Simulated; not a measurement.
# Dielectric response of YN (110) films

Wanted: ε of rocksalt YN (110) by finite fields on slabs, and the band edges against the vacuum where run.

Method: plane-wave DFT, LDA, built-in PAW, in the first sound run; inputs show where later runs differ.

Report form: the programs' logs are mostly left out.

## Step 1: The structure

The cell holds 10 atoms: 5 Y and 5 N. Cell: a = 3.451 Å, b = 4.880 Å, c = 24.901 Å, α = 90.0°, β = 90.0°, γ = 90.0°. It derives from YN (rocksalt YN). Vacuum lies along c.

As a file:

```xyz
10
Lattice="3.4507 0.0000 0.0000 0.0000 4.8800 0.0000 0.0000 0.0000 24.9014" Properties=species:S:1:pos:R:3
Y     1.7253    2.4400    9.0000
N     1.7253    0.0000    9.0000
Y     0.0000    0.0000   10.7253
N     0.0000    2.4400   10.7253
Y     1.7253    2.4400   12.4507
N     1.7253    0.0000   12.4507
Y     0.0000    0.0000   14.1760
N     0.0000    2.4400   14.1760
Y     1.7253    2.4400   15.9014
N     1.7253    0.0000   15.9014
```

## Step 2: Relaxation, 10 atoms, units 5

The structure is relaxed first, because levels and dipoles at a surface follow the positions of the outer atoms.

input.yaml

```yaml
crystal:
  lattice:
    - [3.45068109, 0.0, 0.0]
    - [0.0, 4.88, 0.0]
    - [0.0, 0.0, 24.9013621844]
  atoms:
    - { symbol: "Y", position: [0.5, 0.5, 0.3614260109] }
    - { symbol: "N", position: [0.5, 0.0, 0.3614260109] }
    - { symbol: "Y", position: [0.0, 0.0, 0.4307130054] }
    - { symbol: "N", position: [0.0, 0.5, 0.4307130054] }
    - { symbol: "Y", position: [0.5, 0.5, 0.5] }
    - { symbol: "N", position: [0.5, 0.0, 0.5] }
    - { symbol: "Y", position: [0.0, 0.0, 0.5692869946] }
    - { symbol: "N", position: [0.0, 0.5, 0.5692869946] }
    - { symbol: "Y", position: [0.5, 0.5, 0.6385739891] }
    - { symbol: "N", position: [0.5, 0.0, 0.6385739891] }
kpoints:
  mp_grid: { grid: [10, 8, 1] }
hamiltonian:
  xc: lda
scf:
  occupations: { method: fermi_dirac, width: 0.03 }
  convergence: { dr2_threshold: 1.0e-09 }
efield:
  axis: 3
  dipole_correction: true
  ramp_position: 0.97
  ramp_width: 0.06
relax:
  f_tol: 0.003
  max_steps: 100
output:
  eigenvalues: true
  write_potential: true
  write_density: true
  volumetric_format: npy
```

Command:

```bash
> dft run input.yaml --threads 4 --pin off --max-ram 12288MiB --backend cpu --events-out ev --progress --plain --runs-dir out
```

It took 1.9 min on 4 threads of Arm Neoverse V2, shared host; peak memory 0.98 GiB.

The steps of the relaxation:

```csv
step,energy less that of the first step (eV),largest force component (eV/Å)
1,0.0000,1.4832
2,-0.7116,0.5237
3,-0.6525,0.6690
4,-0.7817,0.0291
5,-0.7818,0.0043
6,-0.7818,0.0008
```

Relaxation step 3 was tried and not accepted.

Forces are held to the 4 operations that the run works with; a distortion that breaks them can't arise in this run.

The atoms that moved most (Å):

| atom | dx | dy | dz | length |
| --- | --- | --- | --- | --- |
| N10 | 0.000 | 0.000 | -0.243 | 0.243 |
| N2 | 0.000 | 0.000 | 0.243 | 0.243 |
| Y9 | 0.000 | 0.000 | -0.174 | 0.174 |
| Y1 | 0.000 | 0.000 | 0.174 | 0.174 |
| N8 | 0.000 | 0.000 | 0.061 | 0.061 |
| N4 | 0.000 | 0.000 | -0.061 | 0.061 |
| Y3 | 0.000 | 0.000 | -0.028 | 0.028 |
| Y7 | 0.000 | 0.000 | 0.028 | 0.028 |

Final coordinates:

```xyz
10
Lattice="3.4507 0.0000 0.0000 0.0000 4.8800 0.0000 0.0000 0.0000 24.9014" Properties=species:S:1:pos:R:3
Y     1.7253    2.4400    9.1740
N     1.7253    0.0000    9.2428
Y     0.0000    0.0000   10.6975
N     0.0000    2.4400   10.6646
Y     1.7253    2.4400   12.4507
N     1.7253    0.0000   12.4507
Y     0.0000    0.0000   14.2039
N     0.0000    2.4400   14.2367
Y     1.7253    2.4400   15.7274
N     1.7253    0.0000   15.6586
```

Numbers from this step:

```yaml
energy_at_zero_smearing: -20610.6609 eV
work_function_upper_face: 2.952 eV
dipole_along_the_normal: 3.92e-7 e·Å
```

Running mean over 1.725 Å of the planar mean; the ramp of the sawtooth is left out. Table of electron's electrostatic potential energy less the Fermi level by z:

| z (Å) | electron's electrostatic potential energy less the Fermi level (eV) |
| --- | --- |
| 4 | 2.95 |
| 5 | 2.95 |
| 6 | 2.92 |
| 7 | 2.66 |
| 8 | -0.0513 |
| 9 | -6.91 |
| 10 | -9.33 |
| 11 | -7.67 |
| 12 | -7.57 |
| 13 | -7.52 |
| 14 | -7.76 |
| 15 | -9.31 |
| 16 | -6.46 |
| 17 | 0.544 |
| 18 | 2.72 |
| 19 | 2.92 |
| 20 | 2.95 |
| 21 | 2.95 |

The relaxation took 6 steps and lowered the energy by 0.78 eV; the largest force on the free atoms ends at 8.1e-4 eV/Å.

The work function of the upper face is 2.95 eV.

## Step 3: Atoms held, 10 atoms, units 5, field 0.1 V/Å

A sawtooth potential applies the field, turning back in the middle of the vacuum. With the dipole correction the typed value is the field outside the slab. The induced dipole is small, so the SCF threshold is tight.

input.yaml

```yaml
crystal:
  lattice:
    - [3.45068109, 0.0, 0.0]
    - [0.0, 4.88, 0.0]
    - [0.0, 0.0, 24.9013621844]
  atoms:
    - { symbol: "Y", position: [0.5, 0.5, 0.3684132643] }
    - { symbol: "N", position: [0.5, 0.0, 0.3711759639] }
    - { symbol: "Y", position: [0.0, 0.0, 0.4295947453] }
    - { symbol: "N", position: [0.0, 0.5, 0.4282745263] }
    - { symbol: "Y", position: [0.5, 0.5, 0.5000000152] }
    - { symbol: "N", position: [0.5, 0.0, 0.4999999993] }
    - { symbol: "Y", position: [0.0, 0.0, 0.5704052545] }
    - { symbol: "N", position: [0.0, 0.5, 0.5717254772] }
    - { symbol: "Y", position: [0.5, 0.5, 0.6315867229] }
    - { symbol: "N", position: [0.5, 0.0, 0.6288240311] }
kpoints:
  mp_grid: { grid: [10, 8, 1] }
hamiltonian:
  xc: lda
scf:
  occupations: { method: fermi_dirac, width: 0.03 }
  convergence: { dr2_threshold: 1.0e-10 }
efield:
  axis: 3
  dipole_correction: true
  ramp_position: 0.97
  ramp_width: 0.06
  amplitude: 0.1
output:
  write_potential: true
  write_density: true
  volumetric_format: npy
```

Elapsed: 29 s, on 4 threads; peak memory 1.1 GiB; 1.9 min of CPU time.

This step gave:

| Property | Result |
| --- | --- |
| energy at zero smearing | -20610.6655 eV |
| dipole along the normal | 0.09228 e·Å |

The dipole is 0.0923 e·Å.

## Step 4: Atoms held, 10 atoms, units 5, field -0.1 V/Å

input.yaml, as its differences from that of step 3:

```diff
@@ -28,3 +28,3 @@
   ramp_width: 0.06
-  amplitude: 0.1
+  amplitude: -0.1
 output:
```

Run time: 29 s. Hardware: 4 threads; peak memory 1.1 GiB; 1.9 min of CPU time.

The dipole is -0.0923 e·Å.

## Step 5: Response with the atoms held, 10 atoms, units 5

This step: plane-wave DFT, LDA, built-in PAW; response to a field along the normal, atoms held.

The two fields give this film's response with the atoms held: the electronic part.

Numbers from this step:

```
equivalent conductor thickness p/(ε₀AE) : 9.916 Å
distance between the outer atoms        : 6.553 Å
thickness                               : 8.627 Å
```

Local field over the applied field, running mean. From the potentials at -0.1 and 0.1 V/Å; running mean over 1.725 Å, taken twice. Local field over applied field against z:

```csv
z (Å),local field over applied field
5,0.972
6,0.887
7,0.652
8,0.301
9,0.0664
10,0.0223
11,0.0472
12,0.0544
13,0.0546
14,0.0449
15,0.0212
16,0.0801
17,0.335
18,0.683
19,0.901
20,0.976
```

The induced electron density oscillates, so the rows of the table below give means over windows of 1 Å about each position, cut where the curve ends. Its maxima inside the range that stand out by 2 % of the span (Å: e/Å³ per V/Å): 7.7: 0.00297, 9.3: 0.00112, 11.6: 2.6e-4, 12.6: 1.4e-4, 14.4: 5.3e-4, 16.0: 4.1e-4. Its minima: 8.9: -4.1e-4, 10.5: -5.3e-4, 12.3: -1.4e-4, 13.3: -2.6e-4, 15.6: -0.00112, 17.2: -0.00297.

Electrons, planar mean, per unit field. Table of induced electron density by z; means over each step:

z (Å), induced electron density (e/Å³ per V/Å) and a bar from the least value:
```
        5    0.00015 ################
        6    0.00063 ###################
        7    0.00192 ###########################
        8    0.00250 ##############################
        9    0.00036 #################
       10   -0.00029 ##############
       11   -0.00014 ###############
       12    0.00007 ################
       13   -0.00009 ###############
       14    0.00021 #################
       15    0.00018 ################
       16   -0.00042 #############
       17   -0.00263 
       18   -0.00176 #####
       19   -0.00056 ############
       20   -0.00013 ###############
```

By hand: between -0.1 and 0.1 V/Å the dipole changes by 0.1846 e·Å, a slope of 0.9228 e·Å²/V. A perfect conductor of thickness t has p = ε₀AEt, so t = 180.95 × 0.9228 / 16.839 = 9.92 Å (e/ε₀ = 180.95 V·Å, A in Å²).

The induced dipole is that of a conductor 9.92 Å thick.

## Step 6: Field on, atoms free, 10 atoms, field 0.05 V/Å

This step: plane-wave DFT, LDA, built-in PAW.

Now the atoms may follow the field. A weak field makes forces of meV/Å to tens of meV/Å, so the force tolerance is set well below the usual one.

input.yaml, as its differences from that of step 4:

```diff
@@ -28,3 +28,6 @@
   ramp_width: 0.06
-  amplitude: -0.1
+  amplitude: 0.05
+relax:
+  f_tol: 0.0006
+  max_steps: 70
 output:
```

It took 78 s on 4 threads; peak memory 0.92 GiB.

No atom moved by 0.005 Å in the relaxation.

Numbers from this step:

```
energy at zero smearing : -20610.6621 eV
dipole along the normal : 0.04826 e·Å
```

The relaxation took 6 steps and lowered the energy by 5.4e-5 eV; the largest force on the free atoms ends at 4.7e-4 eV/Å.

The dipole is 0.0483 e·Å.

## Step 7: Field on, atoms free, 10 atoms, field -0.05 V/Å

The opposite sign, again from the field-free geometry; the difference of the two cancels what relaxes without a field.

input.yaml, as its differences from that of step 6:

```diff
@@ -28,3 +28,3 @@
   ramp_width: 0.06
-  amplitude: 0.05
+  amplitude: -0.05
 relax:
```

Elapsed: 77 s, on 4 threads; peak memory 0.93 GiB.

Hardly anything moved in the relaxation; the energy changed by under 0.2 meV an atom.

The relaxation took 6 steps and lowered the energy by 5.4e-5 eV; the largest force on the free atoms ends at 4.7e-4 eV/Å.

The dipole is -0.0483 e·Å.

## Step 8: Response with the atoms relaxed, 10 atoms, units 5

This step: plane-wave DFT, LDA, built-in PAW; response to a field along the normal, atoms relaxed.

The two relaxed runs give the static response.

Numbers from this step:

* equivalent conductor thickness p/(ε₀AE): 10.37 Å

Local field over the applied field, running mean. From the potentials at -0.05 and 0.05 V/Å; running mean over 1.725 Å, taken twice. Local field over applied field against z:

z (Å), local field over applied field and a bar from the least value:
```
      4.5      0.988 ##############################
      5.0      0.975 ##############################
      5.5      0.948 #############################
      6.0      0.897 ###########################
      6.5      0.811 #########################
      7.0      0.675 #####################
      7.5      0.466 ###############
      8.0      0.256 #########
      8.5      0.055 ###
      9.0     -0.029 #
      9.5     -0.054 
     10.0     -0.024 #
     10.5      0.003 ##
     11.0      0.020 ##
     11.5      0.035 ###
     12.0      0.005 ##
     12.5      0.033 ##
     13.0      0.001 ##
     13.5      0.040 ###
     14.0      0.011 ##
     14.5      0.004 ##
     15.0     -0.037 #
     15.5     -0.050 
     16.0     -0.022 #
     16.5      0.090 ####
     17.0      0.297 ##########
     17.5      0.509 ################
     18.0      0.710 ######################
     18.5      0.831 #########################
     19.0      0.909 ############################
     19.5      0.955 #############################
     20.0      0.978 ##############################
     20.5      0.990 ##############################
```

The induced dipole is that of a conductor 10.37 Å thick.

## Step 9: Relaxing the slab, 16 atoms, units 8

This step: plane-wave DFT, LDA, built-in PAW.

System of this step: YN (110), 8 units. The cell holds 16 atoms: 8 Y and 8 N. Its edges and angles: a = 3.451 Å, b = 4.880 Å, c = 30.077 Å, α = 90.0°, β = 90.0°, γ = 90.0°. It derives from YN (rocksalt YN). Vacuum lies along c.

The next thickness, treated alike, so that differences show the interior and the faces cancel.

input.yaml

```yaml
crystal:
  lattice:
    - [3.45068109, 0.0, 0.0]
    - [0.0, 4.88, 0.0]
    - [0.0, 0.0, 30.0773838227]
  atoms:
    - { symbol: "Y", position: [0.5, 0.5, 0.2992281527] }
    - { symbol: "N", position: [0.5, 0.0, 0.2992281527] }
    - { symbol: "Y", position: [0.0, 0.0, 0.3565915377] }
    - { symbol: "N", position: [0.0, 0.5, 0.3565915377] }
    - { symbol: "Y", position: [0.5, 0.5, 0.4139549226] }
    - { symbol: "N", position: [0.5, 0.0, 0.4139549226] }
    - { symbol: "Y", position: [0.0, 0.0, 0.4713183075] }
    - { symbol: "N", position: [0.0, 0.5, 0.4713183075] }
    - { symbol: "Y", position: [0.5, 0.5, 0.5286816925] }
    - { symbol: "N", position: [0.5, 0.0, 0.5286816925] }
    - { symbol: "Y", position: [0.0, 0.0, 0.5860450774] }
    - { symbol: "N", position: [0.0, 0.5, 0.5860450774] }
    - { symbol: "Y", position: [0.5, 0.5, 0.6434084623] }
    - { symbol: "N", position: [0.5, 0.0, 0.6434084623] }
    - { symbol: "Y", position: [0.0, 0.0, 0.7007718473] }
    - { symbol: "N", position: [0.0, 0.5, 0.7007718473] }
kpoints:
  mp_grid: { grid: [10, 8, 1] }
hamiltonian:
  xc: lda
scf:
  occupations: { method: fermi_dirac, width: 0.03 }
  convergence: { dr2_threshold: 1.0e-09 }
efield:
  axis: 3
  dipole_correction: true
  ramp_position: 0.97
  ramp_width: 0.06
relax:
  f_tol: 0.003
  max_steps: 100
output:
  eigenvalues: true
  write_potential: true
  write_density: true
  volumetric_format: npy
  elf: true
```

Run time: 5.8 min. Hardware: 4 threads; peak memory 1.7 GiB; 23 min of CPU time.

Step by step:

| step | energy less that of the first step (eV) | largest force component (eV/Å) |
| --- | --- | --- |
| 1 | 0.0000 | 1.5398 |
| 2 | -0.8657 | 0.7692 |
| 3 | -1.0317 | 0.5072 |
| 4 | -1.1162 | 0.2114 |
| 5 | -1.1254 | 0.0848 |
| 6 | -1.1274 | 0.0054 |
| 7 | -1.1274 | 0.0031 |
| 8 | -1.1274 | 0.0001 |

Forces are held to the 4 operations that the run works with; a distortion that breaks them can't arise in this run.

The atoms that moved most (Å):

```csv
atom,dx,dy,dz,length
N2,0.000,0.000,0.314,0.314
N16,0.000,0.000,-0.314,0.314
Y1,0.000,0.000,0.219,0.219
Y15,0.000,0.000,-0.219,0.219
N12,0.000,0.000,-0.140,0.140
N6,0.000,0.000,0.140,0.140
Y11,0.000,0.000,-0.091,0.091
Y5,0.000,0.000,0.091,0.091
```

Final coordinates:

```xyz
16
Lattice="3.4507 0.0000 0.0000 0.0000 4.8800 0.0000 0.0000 0.0000 30.0774" Properties=species:S:1:pos:R:3
Y     1.7253    2.4400    9.2189
N     1.7253    0.0000    9.3137
Y     0.0000    0.0000   10.7203
N     0.0000    2.4400   10.6563
Y     1.7253    2.4400   12.5420
N     1.7253    0.0000   12.5910
Y     0.0000    0.0000   14.1584
N     0.0000    2.4400   14.1133
Y     1.7253    2.4400   15.9190
N     1.7253    0.0000   15.9641
Y     0.0000    0.0000   17.5354
N     0.0000    2.4400   17.4864
Y     1.7253    2.4400   19.3571
N     1.7253    0.0000   19.4211
Y     0.0000    0.0000   20.8585
N     0.0000    2.4400   20.7637
```

The relaxation took 8 steps and lowered the energy by 1.1 eV; the largest force on the free atoms ends at 1.1e-4 eV/Å.

The gap is 0.21 eV.

## Step 10: Single point, 16 atoms, units 8, field 0.1 V/Å

input.yaml

```yaml
crystal:
  lattice:
    - [3.45068109, 0.0, 0.0]
    - [0.0, 4.88, 0.0]
    - [0.0, 0.0, 30.0773838227]
  atoms:
    - { symbol: "Y", position: [0.5, 0.5, 0.3065070682] }
    - { symbol: "N", position: [0.5, 0.0, 0.3096577545] }
    - { symbol: "Y", position: [0.0, 0.0, 0.3564224182] }
    - { symbol: "N", position: [0.0, 0.5, 0.354294799] }
    - { symbol: "Y", position: [0.5, 0.5, 0.4169916048] }
    - { symbol: "N", position: [0.5, 0.0, 0.4186202308] }
    - { symbol: "Y", position: [0.0, 0.0, 0.4707310555] }
    - { symbol: "N", position: [0.0, 0.5, 0.4692315286] }
    - { symbol: "Y", position: [0.5, 0.5, 0.529268943] }
    - { symbol: "N", position: [0.5, 0.0, 0.5307684711] }
    - { symbol: "Y", position: [0.0, 0.0, 0.5830083943] }
    - { symbol: "N", position: [0.0, 0.5, 0.581379769] }
    - { symbol: "Y", position: [0.5, 0.5, 0.643577582] }
    - { symbol: "N", position: [0.5, 0.0, 0.6457052021] }
    - { symbol: "Y", position: [0.0, 0.0, 0.6934929324] }
    - { symbol: "N", position: [0.0, 0.5, 0.6903422466] }
kpoints:
  mp_grid: { grid: [10, 8, 1] }
hamiltonian:
  xc: lda
scf:
  occupations: { method: fermi_dirac, width: 0.03 }
  convergence: { dr2_threshold: 1.0e-10 }
efield:
  axis: 3
  dipole_correction: true
  ramp_position: 0.97
  ramp_width: 0.06
  amplitude: 0.1
output:
  write_potential: true
  write_density: true
  volumetric_format: npy
```

Wall time 67 s (4 threads); peak memory 1.9 GiB; 4.4 min of CPU time.

The dipole is 0.130 e·Å, and the gap on the mesh 0.188 eV.

## Step 11: Single point, 16 atoms, units 8, field -0.1 V/Å

input.yaml, as its differences from that of step 10:

```diff
@@ -34,3 +34,3 @@
   ramp_width: 0.06
-  amplitude: 0.1
+  amplitude: -0.1
 output:
```

Run time: 67 s. Hardware: 4 threads; peak memory 1.9 GiB; 4.4 min of CPU time.

The dipole is -0.130 e·Å, and the gap on the mesh 0.188 eV.

## Step 12: Response with the atoms held, 16 atoms, units 8

This step: plane-wave DFT, LDA, built-in PAW; response to a field along the normal, atoms held.

Local field over the applied field, running mean. From the potentials at -0.1 and 0.1 V/Å; running mean over 1.725 Å, taken twice. The local field over applied field by z:

```
z (Å)  local field over applied field
    5                           0.985
    6                           0.928
    7                           0.742
    8                           0.405
    9                           0.117
   10                          0.0356
   11                          0.0835
   12                          0.0987
   13                          0.0627
   14                          0.0650
   15                          0.0843
   16                          0.0669
   17                          0.0607
   18                          0.0964
   19                          0.0874
   20                          0.0371
   21                           0.103
   22                           0.377
   23                           0.720
   24                           0.920
   25                           0.983
```

The induced dipole is that of a conductor 13.95 Å thick.

(Part 1 of 2 ends here.)

[Logs are printed without paths, hosts, clocks, repeated set-up lines and the standing remarks that a program may print on its own settings, such as how far it seeks lower states.]

[Hosts, paths, dates, database ids (printed as entryN), source tags and the programs' standing remarks are cut or masked in the printed files.]

[Maps of the electrostatic potential energy from the program leave out the sawtooth potential of an applied field or a dipole correction, so their vacuum need not be flat; planar profiles and work functions include it.]
